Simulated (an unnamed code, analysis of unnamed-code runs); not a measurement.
# Local vibrational mode of the Ga-H pair in Si (HSE06)

Subject: Ga-H pair in Si. Wanted: its local vibrational mode, in one set-up (HSE06, 64-site cell, PBE lattice, 420 eV, k: the zone centre alone, relaxed with the hybrid). The model is a cell of 64 host atoms with Ga put on another atom's site and H put in between. The frequencies come from force constants among the defect atom and its neighbours, with the masses of the isotopes named. Exact exchange opens the gap, stiffens bonds and lessens the self-interaction error, at many times the cost.

Measured beforehand: Si-H stretch, 1H: 2171 cm⁻¹, by IR absorption (quoted in “Local vibrational modes of impurities in silicon”, 2008, M.D. McCluskey, quoting earlier work (1987)).

Method: plane-wave PAW DFT, HSE06; relaxation of all atoms of a defect supercell, in the unnamed code.

## Step 1: Starting point

The cell holds 65 atoms: 63 Si, 1 Ga and 1 H. Cell: a = 10.940 Å, b = 10.940 Å, c = 10.940 Å, α = 90.0°, β = 90.0°, γ = 90.0°. It derives from Si (space group Fd-3m). Nearest the centre at fractional (0.346, 0.346, 0.346): H65 at 0.55 Å, Ga8 at 1.00 Å, Si4 at 2.06 Å, Si27 at 2.61 Å, Si49 at 2.61 Å, Si42 at 2.61 Å, Si5 at 3.43 Å, Si7 at 3.43 Å.

The host's primitive cell comes from a first run (plane-wave PAW DFT, PBE; relaxation of the host's cell and atoms): vectors of 3.868, 3.868 and 3.868 Å. That is 20.46 Å³ an atom, 2.2 % over the diffraction cell's volume. The supercell is built on it.

## Step 2: Relaxation, charge 0

Every later number rests on the structure around the defect, so the atoms are relaxed at the host's lattice first.

relax/input.yaml

```yaml
relax:
  f_tol: 0.01
  max_steps: 80
  random_displacement: { amplitude: 0.02, seed: 972 }
crystal:
  lattice:
    - [10.93956647, 0.0, 0.0]
    - [0.0, 10.93956647, 0.0]
    - [0.0, 0.0, 10.93956647]
  atoms:
    - { symbol: Si, position: [0.0, 0.0, 0.25] }
    - { symbol: Si, position: [0.0, 0.25, 0.0] }
    - { symbol: Si, position: [0.25, 0.0, 0.0] }
    - { symbol: Si, position: [0.236809349, 0.236809349, 0.236809349] }
    - { symbol: Si, position: [0.125, 0.125, 0.375] }
    - { symbol: Si, position: [0.125, 0.375, 0.125] }
    - { symbol: Si, position: [0.375, 0.125, 0.125] }
    - { symbol: Ga, position: [0.398748656, 0.398748656, 0.398748656] }
    - { symbol: Si, position: [0.0, 0.0, 0.75] }
    - { symbol: Si, position: [0.0, 0.25, 0.5] }
    - { symbol: Si, position: [0.25, 0.0, 0.5] }
    - { symbol: Si, position: [0.25, 0.25, 0.75] }
    - { symbol: Si, position: [0.125, 0.125, 0.875] }
    - { symbol: Si, position: [0.125, 0.375, 0.625] }
    - { symbol: Si, position: [0.375, 0.125, 0.625] }
    - { symbol: Si, position: [0.375, 0.375, 0.875] }
    - { symbol: Si, position: [0.0, 0.5, 0.25] }
    - { symbol: Si, position: [0.0, 0.75, 0.0] }
    - { symbol: Si, position: [0.25, 0.5, 0.0] }
    - { symbol: Si, position: [0.25, 0.75, 0.25] }
    - { symbol: Si, position: [0.125, 0.625, 0.375] }
    - { symbol: Si, position: [0.125, 0.875, 0.125] }
    - { symbol: Si, position: [0.375, 0.625, 0.125] }
    - { symbol: Si, position: [0.375, 0.875, 0.375] }
    - { symbol: Si, position: [0.0, 0.5, 0.75] }
    - { symbol: Si, position: [0.0, 0.75, 0.5] }
    - { symbol: Si, position: [0.25, 0.5, 0.5] }
    - { symbol: Si, position: [0.25, 0.75, 0.75] }
    - { symbol: Si, position: [0.125, 0.625, 0.875] }
    - { symbol: Si, position: [0.125, 0.875, 0.625] }
    - { symbol: Si, position: [0.375, 0.625, 0.625] }
    - { symbol: Si, position: [0.375, 0.875, 0.875] }
    - { symbol: Si, position: [0.5, 0.0, 0.25] }
    - { symbol: Si, position: [0.5, 0.25, 0.0] }
    - { symbol: Si, position: [0.75, 0.0, 0.0] }
    - { symbol: Si, position: [0.75, 0.25, 0.25] }
    - { symbol: Si, position: [0.625, 0.125, 0.375] }
    - { symbol: Si, position: [0.625, 0.375, 0.125] }
    - { symbol: Si, position: [0.875, 0.125, 0.125] }
    - { symbol: Si, position: [0.875, 0.375, 0.375] }
    - { symbol: Si, position: [0.5, 0.0, 0.75] }
    - { symbol: Si, position: [0.5, 0.25, 0.5] }
    - { symbol: Si, position: [0.75, 0.0, 0.5] }
    - { symbol: Si, position: [0.75, 0.25, 0.75] }
    - { symbol: Si, position: [0.625, 0.125, 0.875] }
    - { symbol: Si, position: [0.625, 0.375, 0.625] }
    - { symbol: Si, position: [0.875, 0.125, 0.625] }
    - { symbol: Si, position: [0.875, 0.375, 0.875] }
    - { symbol: Si, position: [0.5, 0.5, 0.25] }
    - { symbol: Si, position: [0.5, 0.75, 0.0] }
    - { symbol: Si, position: [0.75, 0.5, 0.0] }
    - { symbol: Si, position: [0.75, 0.75, 0.25] }
    - { symbol: Si, position: [0.625, 0.625, 0.375] }
    - { symbol: Si, position: [0.625, 0.875, 0.125] }
    - { symbol: Si, position: [0.875, 0.625, 0.125] }
    - { symbol: Si, position: [0.875, 0.875, 0.375] }
    - { symbol: Si, position: [0.5, 0.5, 0.75] }
    - { symbol: Si, position: [0.5, 0.75, 0.5] }
    - { symbol: Si, position: [0.75, 0.5, 0.5] }
    - { symbol: Si, position: [0.75, 0.75, 0.75] }
    - { symbol: Si, position: [0.625, 0.625, 0.875] }
    - { symbol: Si, position: [0.625, 0.875, 0.625] }
    - { symbol: Si, position: [0.875, 0.625, 0.625] }
    - { symbol: Si, position: [0.875, 0.875, 0.875] }
    - { symbol: H, position: [0.316442, 0.316442, 0.316442] }
basis:
  ecutwfc: 420
  xc_grid: 2
hamiltonian:
  xc: hse06
kpoints:
  mp_grid: { grid: [1, 1, 1] }
scf:
  occupations: { method: fermi_dirac, width: 0.01 }
  max_iter: 120
output:
  forces: true
checkpoint:
  write: "../relax.run"
  compress: false
  write_wavefunctions: true
  write_every: 100000
```

Started as:

```console
$ dft run input.yaml --threads 4 --pin off --max-ram 7536MiB --backend cpu --events-out ev --progress --plain --runs-dir out
```

Numbers of over 12 decimals in the logs are rounded to 6 here.

The log of the run:

```text
[... repeated set-up lines and file paths are left out, and long positions are rounded to six places ...]
exact exchange: scf.exx.singularity resolves to wigner_seitz, which cuts the screened interaction at the faces of the exchange supercell's Wigner-Seitz cell, so that each pair interacts once, at the shortest of its separations (the periodic images that this [...]
Engine: dft, x86_64-unknown-linux-gnu
Pseudopotentials: kind: paw
Pseudopotential: Si, paw, valence charge 4, recommended cutoff 420 eV (normal), Si.paw
Pseudopotential: Ga, paw, valence charge 13, recommended cutoff 420 eV (normal), Ga.paw
Pseudopotential: H, paw, valence charge 1, recommended cutoff 420 eV (normal), H.paw
Functional definition: HSE06
  parameter a = 0.25
  parameter omega = 0.11/bohr
  exchange = pbe_x - a*pbe_x_sr(omega) + a*exact_x_sr(omega)
  correlation = pbe_c
Crystal: 65 atoms, lattice volume = 1309.183 Å³
Basis set: ecut = 420 eV, 25677 PW (Γ), exchange–correlation on 150×150×150 points (8 copies of the dense FFT grid, shifted against one another)
Bands: 198, of which v1, the nominal top of the filled ones, is band 133 counted from 1 (132 counted from 0)
Symmetry: 1 space group operations
k-points: 1
Non-local potential: Si, projectors of the file, l = 0: 2, l = 1: 2, l = 2: 2
Non-local potential: Ga, projectors of the file, l = 0: 2, l = 1: 2, l = 2: 3, l = 3: 1
Non-local potential: H, projectors of the file, l = 0: 2, l = 1: 1
PAW form: soft (Blöchl's): semilocal exchange-correlation on the pseudo side does not see the compensation charge
PAW frozen core: Si, regenerated for the run's functional, and the local potential with it (the file was generated under x = pbe(κ = 0.804, μ = 0.219515), c = pbe(β = 0.066725))
PAW frozen core: Ga, regenerated for the run's functional, and the local potential with it (the file was generated under x = pbe(κ = 0.804, μ = 0.219515), c = pbe(β = 0.066725))
PAW one-centre angular grid: Si, 110 points (default); XC on 64 Gauss nodes
PAW one-centre angular grid: Ga, 590 points (default); XC on 64 Gauss nodes
PAW one-centre angular grid: H, 110 points (default); XC on 64 Gauss nodes
Initial density: superposition of atomic densities (neutral atoms: chi_scale 0, normalization atom), corrected by the library's trained network
Initial wavefunctions: pseudopotential atomic-orbital guess
Functional: x = pbe(κ = 0.804, μ = 0.219515), c = pbe(β = 0.066725), warm-up for x = pbe(κ = 0.804, μ = 0.219515) + 0.25 (exact − pbe) at short range (hse, ω = 0.207870 Å⁻¹), c = pbe(β = 0.066725); [...]
SCF iter   1: F=—  HF=-43846.408176 eV  |F-HF|=—  |Δ(HF+E_count)|=         —  Δρ=2.03e-3  dr2=1.15e-1  ethr=1.77e-3  ⟨swp⟩=18.0  Hψ=1400  notcnv=0  reapply=1
preconditioner: auto → none  [insulator: Δε(μ)=0.605 eV  Ē_g=8.227 eV  σ=0.010 eV  W_gap=1.00  n_scr=202 (ndim 8)  ℏωp=16.7 eV  f_vac=0.000  D(μ)=0.00/eV (n_scr^D=0)]
SCF iter   2: F=—  HF=-43846.398753 eV  |F-HF|=—  |Δ(HF+E_count)|=   9.42e-3  Δρ=1.00e-3  dr2=2.17e-2  ethr=4.31e-5  ⟨swp⟩=8.0  Hψ=654  notcnv=0  defer=6
SCF iter   3: F=—  HF=-43846.397563 eV  |F-HF|=—  |Δ(HF+E_count)|=   1.19e-3  Δρ=3.91e-4  dr2=7.07e-3  ethr=8.15e-6  ⟨swp⟩=11.0  Hψ=608  notcnv=0  defer=1
iter 4 solved again at ethr=5.70e-8 eV; its pass at ethr=2.66e-6 eV (dr2=1.52e-4 eV) is discarded
SCF iter   4: F=—  HF=-43846.396430 eV  |F-HF|=—  |Δ(HF+E_count)|=   1.13e-3  Δρ=8.87e-5  dr2=1.71e-4  ethr=5.70e-8  ⟨swp⟩=4.0  Hψ=934  notcnv=0
SCF iter   5: F=—  HF=-43846.396475 eV  |F-HF|=—  |Δ(HF+E_count)|=   4.54e-5  Δρ=3.98e-5  dr2=3.32e-5  ethr=5.70e-8  ⟨swp⟩=3.0  Hψ=405  notcnv=0
SCF iter   6: F=—  HF=-43846.396489 eV  |F-HF|=—  |Δ(HF+E_count)|=   1.39e-5  Δρ=1.50e-5  dr2=4.23e-6  ethr=1.25e-8  ⟨swp⟩=3.0  Hψ=392  notcnv=0
SCF iter   7: F=—  HF=-43846.396492 eV  |F-HF|=—  |Δ(HF+E_count)|=   3.34e-6  Δρ=4.21e-6  dr2=2.97e-7  ethr=1.59e-9  ⟨swp⟩=3.0  Hψ=413  notcnv=0
SCF iter   8: F=-43846.396493 eV  HF=-43846.396493 eV  |F-HF|=6.49e-9  |Δ(HF+E_count)|=   3.41e-7  Δρ=1.47e-6  dr2=4.00e-8  ethr=1.12e-10  ⟨swp⟩=4.0  Hψ=451  notcnv=0
SCF 1 converged in 8 iterations: F = -43846.396493 eV  dr2 = 4.00e-8
  greatest PAW one-centre occupation: 0.994 electrons in one spin orbital (limit 2), on the Ga atom at site 7 (counted from 0), in its partial waves of l = 2
Initial density: handed on by an earlier stage of this run
Initial wavefunctions: those handed on with the density
Functional: x = pbe(κ = 0.804, μ = 0.219515) + 0.25 (exact − pbe) at short range (hse, ω = 0.207870 Å⁻¹), c = pbe(β = 0.066725); HSE06 as pw.x's `hse` composes it (authors' and Libxc's form: `xc: wpbeh`)
Exchange kernel: α = 0.2500, screened, ω = 0.2079 Å⁻¹, Wigner–Seitz truncation, v(0) = 945.9129 eV·Å³, q-mesh 1×1×1, nearest image of the exchange supercell L = 10.94 Å, pair-density grid 48×48×48, without the augmentation charges, whose exchange is taken in [...]
Frozen-core exchange: fock
iter 1 solved again at ethr=3.35e-5 eV; its pass at ethr=1.00e-1 eV (dr2=8.92e-2 eV) is discarded
SCF iter   1: F=—  HF=-43878.064970 eV  |F-HF|=—  |Δ(HF+E_count)|=         —  Δρ=3.67e-3  dr2=1.23e-1  ethr=3.35e-5  ⟨swp⟩=5.0  Hψ=1182  notcnv=0
SCF iter   2: F=—  HF=-43878.013843 eV  |F-HF|=—  |Δ(HF+E_count)|=   5.11e-2  Δρ=1.39e-3  dr2=3.29e-2  ethr=3.35e-5  ⟨swp⟩=4.0  Hψ=457  notcnv=0
SCF iter   3: F=—  HF=-43878.006813 eV  |F-HF|=—  |Δ(HF+E_count)|=   7.03e-3  Δρ=6.95e-4  dr2=2.08e-2  ethr=8.14e-6  ⟨swp⟩=5.0  Hψ=559  notcnv=0
SCF iter   4: F=—  HF=-43878.111719 eV  |F-HF|=—  |Δ(HF+E_count)|=   1.05e-1  Δρ=7.08e-4  dr2=1.17e-2  ethr=4.55e-6  ⟨swp⟩=5.0  Hψ=728  notcnv=0
SCF iter   5: F=—  HF=-43878.110569 eV  |F-HF|=—  |Δ(HF+E_count)|=   1.15e-3  Δρ=2.46e-4  dr2=9.49e-3  ethr=4.34e-6  ⟨swp⟩=4.0  Hψ=555  notcnv=0
SCF iter   6: F=—  HF=-43878.108818 eV  |F-HF|=—  |Δ(HF+E_count)|=   1.75e-3  Δρ=7.89e-5  dr2=6.50e-4  ethr=3.49e-6  ⟨swp⟩=4.0  Hψ=439  notcnv=0
SCF iter   7: F=—  HF=-43878.108762 eV  |F-HF|=—  |Δ(HF+E_count)|=   5.59e-5  Δρ=3.58e-5  dr2=4.10e-4  ethr=1.73e-7  ⟨swp⟩=4.0  Hψ=411  notcnv=0
SCF iter   8: F=—  HF=-43878.111982 eV  |F-HF|=—  |Δ(HF+E_count)|=   3.22e-3  Δρ=1.08e-4  dr2=3.79e-4  ethr=3.07e-8  ⟨swp⟩=5.0  Hψ=634  notcnv=0
SCF iter   9: F=-43878.111879 eV  HF=-43878.111890 eV  |F-HF|=1.09e-5  |Δ(HF+E_count)|=   9.24e-5  Δρ=2.13e-5  dr2=1.93e-5  ethr=3.07e-8  ⟨swp⟩=4.0  Hψ=415  notcnv=0
SCF 2 stopped early in 9 iterations: F = -43878.111879 eV  dr2 = 1.93e-5
  Residual-converged pass: ⟨swp⟩=5.0  Hψ=582  notcnv=0  max |occ|·‖R‖ = 5.5e-6 eV (tolerance 6.7e-6 eV)  dr2=1.79e-5  dr2_onsite=9.28e-8  max |Δocc| = 0.0e0
hybrid outer 1: dexx = +1.257e-1 eV, tail = 8.94e-5 eV
SCF iter   1: F=—  HF=-43878.110401 eV  |F-HF|=—  |Δ(HF+E_count)|=         —  Δρ=1.61e-5  dr2=8.63e-6  ethr=1.68e-7  ⟨swp⟩=7.0  Hψ=552  notcnv=0
SCF iter   2: F=—  HF=-43878.110400 eV  |F-HF|=—  |Δ(HF+E_count)|=   1.19e-6  Δρ=4.37e-6  dr2=1.49e-6  ethr=2.78e-9  ⟨swp⟩=3.0  Hψ=405  notcnv=0
SCF iter   3: F=—  HF=-43878.110402 eV  |F-HF|=—  |Δ(HF+E_count)|=   1.81e-6  Δρ=4.61e-6  dr2=6.11e-7  ethr=4.54e-10  ⟨swp⟩=4.0  Hψ=443  notcnv=0
SCF iter   4: F=-43878.110402 eV  HF=-43878.110402 eV  |F-HF|=1.46e-8  |Δ(HF+E_count)|=   1.40e-7  Δρ=1.18e-6  dr2=3.72e-8  ethr=2.14e-10  ⟨swp⟩=3.0  Hψ=359  notcnv=0
SCF 3 converged in 4 iterations: F = -43878.110402 eV  dr2 = 3.72e-8
  Residual-converged pass: ⟨swp⟩=3.0  Hψ=448  notcnv=0  max |occ|·‖R‖ = 3.6e-6 eV (tolerance 5.1e-6 eV)  dr2=3.55e-8  dr2_onsite=4.91e-9  max |Δocc| = 0.0e0
hybrid outer 2: dexx = +2.208e-6 eV, tail = 9.09e-8 eV, Δε = 9.85e-4 eV (about 4.55e-5 eV left of the loop's levels), ΔF = 2.61e-3 eV/Å (tail 4.49e-4)
relax step   1: F+E_penalty+E_count = -43878.11040192 eV  Δ(F+E_penalty+E_count) = +0.000e0 eV  max|allowed force component| = 1.359e0 eV/Å  Δτ_max = 0.0000 Å  (21 SCF iters, accepted)
[... the SCF cycles and remarks between the steps are left out from here to the last step ...]
relax step   2: F+E_penalty+E_count = -43878.75832185 eV  Δ(F+E_penalty+E_count) = -6.479e-1 eV  max|allowed force component| = 4.976e-1 eV/Å  Δτ_max = 0.1274 Å  (16 SCF iters, dr2 threshold 1.00e-4 eV, accepted)
relax step   3: F+E_penalty+E_count = -43878.83548721 eV  Δ(F+E_penalty+E_count) = -7.717e-2 eV  max|allowed force component| = 1.474e-1 eV/Å  Δτ_max = 0.0696 Å  (18 SCF iters, dr2 threshold 1.55e-5 eV, accepted)
relax step   4: F+E_penalty+E_count = -43878.84053863 eV  Δ(F+E_penalty+E_count) = -5.051e-3 eV  max|allowed force component| = 5.391e-2 eV/Å  Δτ_max = 0.0263 Å  (20 SCF iters, dr2 threshold 1.90e-6 eV, accepted)
relax step   5: F+E_penalty+E_count = -43878.84132229 eV  Δ(F+E_penalty+E_count) = -7.837e-4 eV  max|allowed force component| = 9.856e-3 eV/Å  Δτ_max = 0.0115 Å  (18 SCF iters, dr2 threshold 2.55e-7 eV, accepted)
iter 1 solved again at ethr=1.00e-12 eV; its pass at ethr=1.00e-1 eV (dr2=5.92e-10 eV) is discarded
SCF iter   1: F=—  HF=-43878.841322 eV  |F-HF|=—  |Δ(HF+E_count)|=         —  Δρ=1.75e-7  dr2=6.95e-10  ethr=1.70e-12 (applied; sched 1.00e-12)  ⟨swp⟩=13.0  Hψ=868  notcnv=0
SCF iter   2: F=-43878.841322 eV  HF=-43878.841322 eV  |F-HF|=8.73e-10  |Δ(HF+E_count)|=  4.37e-11  Δρ=1.02e-7  dr2=1.01e-9  ethr=1.00e-12  ⟨swp⟩=3.0  Hψ=359  notcnv=0
SCF 16 converged in 2 iterations: F = -43878.841322 eV  dr2 = 1.01e-9
  Residual-converged pass: ⟨swp⟩=2.0  Hψ=206  notcnv=0  max |occ|·‖R‖ = 6.1e-6 eV (tolerance 6.7e-6 eV)  dr2=1.02e-9  dr2_onsite=2.62e-12  max |Δocc| = 0.0e0
hybrid outer 1: dexx = +6.389e-11 eV, tail = 1.93e-9 eV
SCF iter   1: F=—  HF=-43878.841322 eV  |F-HF|=—  |Δ(HF+E_count)|=         —  Δρ=1.14e-7  dr2=1.46e-9  ethr=3.64e-12  ⟨swp⟩=12.0  Hψ=543  notcnv=0
SCF iter   2: F=-43878.841322 eV  HF=-43878.841322 eV  |F-HF|=3.21e-9  |Δ(HF+E_count)|=  3.42e-10  Δρ=1.34e-7  dr2=3.35e-9  ethr=1.00e-12  ⟨swp⟩=4.0  Hψ=377  notcnv=0
SCF 17 converged in 2 iterations: F = -43878.841322 eV  dr2 = 3.35e-9
  Residual-converged pass: ⟨swp⟩=4.0  Hψ=439  notcnv=0  max |occ|·‖R‖ = 2.5e-7 eV (tolerance 2.9e-7 eV)  dr2=3.45e-9  dr2_onsite=6.30e-12  max |Δocc| = 0.0e0
hybrid outer 2: dexx = +2.378e-10 eV, tail = 6.71e-9 eV, Δε = 3.62e-5 eV (about 8.96e-5 eV left of the loop's levels), ΔF = 1.27e-5 eV/Å (tail 8.29e-4)
relax step   6: F+E_penalty+E_count = -43878.84132228 eV  Δ(F+E_penalty+E_count) = +2.176e-9 eV  max|allowed force component| = 9.848e-3 eV/Å  Δτ_max = 0.0000 Å  (4 SCF iters, accepted)
hybrid SCF converged: 2 outer / 4 inner (+0 warm-up), last move |dexx| = 2.38e-10 eV, tail = 6.71e-9 eV
Stability not checked: this state was not tested for a lower state beside it, because the functional holds exact exchange (a hybrid, or Hartree-Fock), whose exchange loop this test does not read (fock_operator; see scf.lower_state_search)
Free energy (F): -43878.841322 eV
Harris-Foulkes:  -43878.841322 eV  (|F-HF|=3.21e-9)
Internal energy: -43878.841322 eV  (E = F + TS)
E sigma→0 (E₀):  -43878.841322 eV
Fermi energy:    6.370282 eV
--- Per-component energies (eV) ---
  E_band       = -51.230539
  E_kinetic    = 2685.832524
  E_local      = -4594.307688  (includes V_loc(G=0)·N_el)
  E_nonlocal   = 2013.468532
  E_hartree    = 1837.305758
  E_xc         = -2895.188199
  E_vxc        = -2459.095477  (∫ρ·V_xc dr)
  E_exx        = -402.267383  (= α·E_x^exact, valence–valence)
  E_paw        = -34575.259973  (= ΣΔE_a)
  E_vpaw       = -567.203209  (= ΣTr[D̂ρ^β])
  E_aug_tail   = -0.001061  (compensation charges beyond the density's cutoff)
  E_ewald      = -7944.811750
  E_core_change = -3.612083  (= ΣΔE_core)
  E_smearing   = -0.000000  (= −TS)
  E_closure    = 0.000000  (closes the sum)
  Σ components = -43878.841322   (vs F -43878.841322, Δ=7.28e-12)
--- Forces (eV/Å), atoms counted from 1 ---
  atom   1  Si     0.00366328     0.00342628    -0.00191564
  atom   2  Si     0.00221014    -0.00209504     0.00255192
  [... 1 atom left out ...]
  atom   4  Si     0.00598601     0.00757230     0.00614785
  atom   5  Si     0.00096790     0.00126628    -0.00116530
  atom   6  Si     0.00267461    -0.00000186     0.00259448
  atom   7  Si    -0.00140710     0.00159768     0.00241439
  atom   8  Ga    -0.00439284    -0.00307890    -0.00536813
  [... 14 atoms left out ...]
  atom  23  Si    -0.00296437    -0.00141969     0.00031059
  [... 3 atoms left out ...]
  atom  27  Si     0.00276812     0.00087192     0.00021667
  [... 14 atoms left out ...]
  atom  42  Si     0.00137292     0.00244715     0.00113208
  [... 6 atoms left out ...]
  atom  49  Si     0.00032233     0.00018249     0.00213068
  [... 15 atoms left out ...]
  atom  65  H     -0.00772584    -0.00984836    -0.00749082
  max |Σ_I F_I| component: 1.15e-5 eV/Å
--- Band table (eV) ---
  k-point 0: bands = ["-11.4079", "-11.2610", "-11.2607", "-11.1560", [... 172 left out ...] "9.9555", "10.0254", "10.0263", "10.6100"]
  guard bands above this table: 18 of the run's 198 bands. The solve was not asked for them (output.publish_guard_bands: true or output.eigenvalues: true publishes all)
--- Relaxed structure (6 steps of the walk, 6 accepted, 0 SCFs on fresh bases) ---
  F+E_penalty+E_count = -43878.84132228 eV   max|allowed force component| = 9.848e-3 eV/Å
  atoms:
    - { symbol: Si, position: [-0.002575, -0.002871, 0.249463] }
    - { symbol: Si, position: [-0.002183, 0.249179, -0.002113] }
    [... 1 atom left out ...]
    - { symbol: Si, position: [0.231673, 0.231095, 0.231802] }
    - { symbol: Si, position: [0.119909, 0.119568, 0.376276] }
    - { symbol: Si, position: [0.120353, 0.376104, 0.120425] }
    - { symbol: Si, position: [0.376287, 0.119682, 0.120083] }
    - { symbol: Ga, position: [0.402037, 0.401886, 0.402107] }
    [... 14 atoms left out ...]
    - { symbol: Si, position: [0.375728, 0.626113, 0.124178] }
    [... 3 atoms left out ...]
    - { symbol: Si, position: [0.245181, 0.506790, 0.507155] }
    [... 14 atoms left out ...]
    - { symbol: Si, position: [0.507172, 0.245129, 0.507245] }
    [... 6 atoms left out ...]
    - { symbol: Si, position: [0.507020, 0.506752, 0.245214] }
    [... 15 atoms left out ...]
    - { symbol: H, position: [0.310759, 0.307769, 0.311861] }
```

It took 5.7 min on 4 threads of AMD EPYC 7B13 (Zen 3), shared host; peak memory 2.4 GiB.

[end of part 1 of 2]

[Logs are printed without paths, hosts, clocks, repeated set-up lines and the standing remarks that a program may print on its own settings, such as how far it seeks lower states.]

[Hosts, paths, dates, database ids (printed as entryN), source tags and the programs' standing remarks are cut or masked in the printed files.]

[For some hosts the program warned that the k-mesh of the response run may be too coarse for force constants and the static dielectric constant; such warnings are not shown here.]
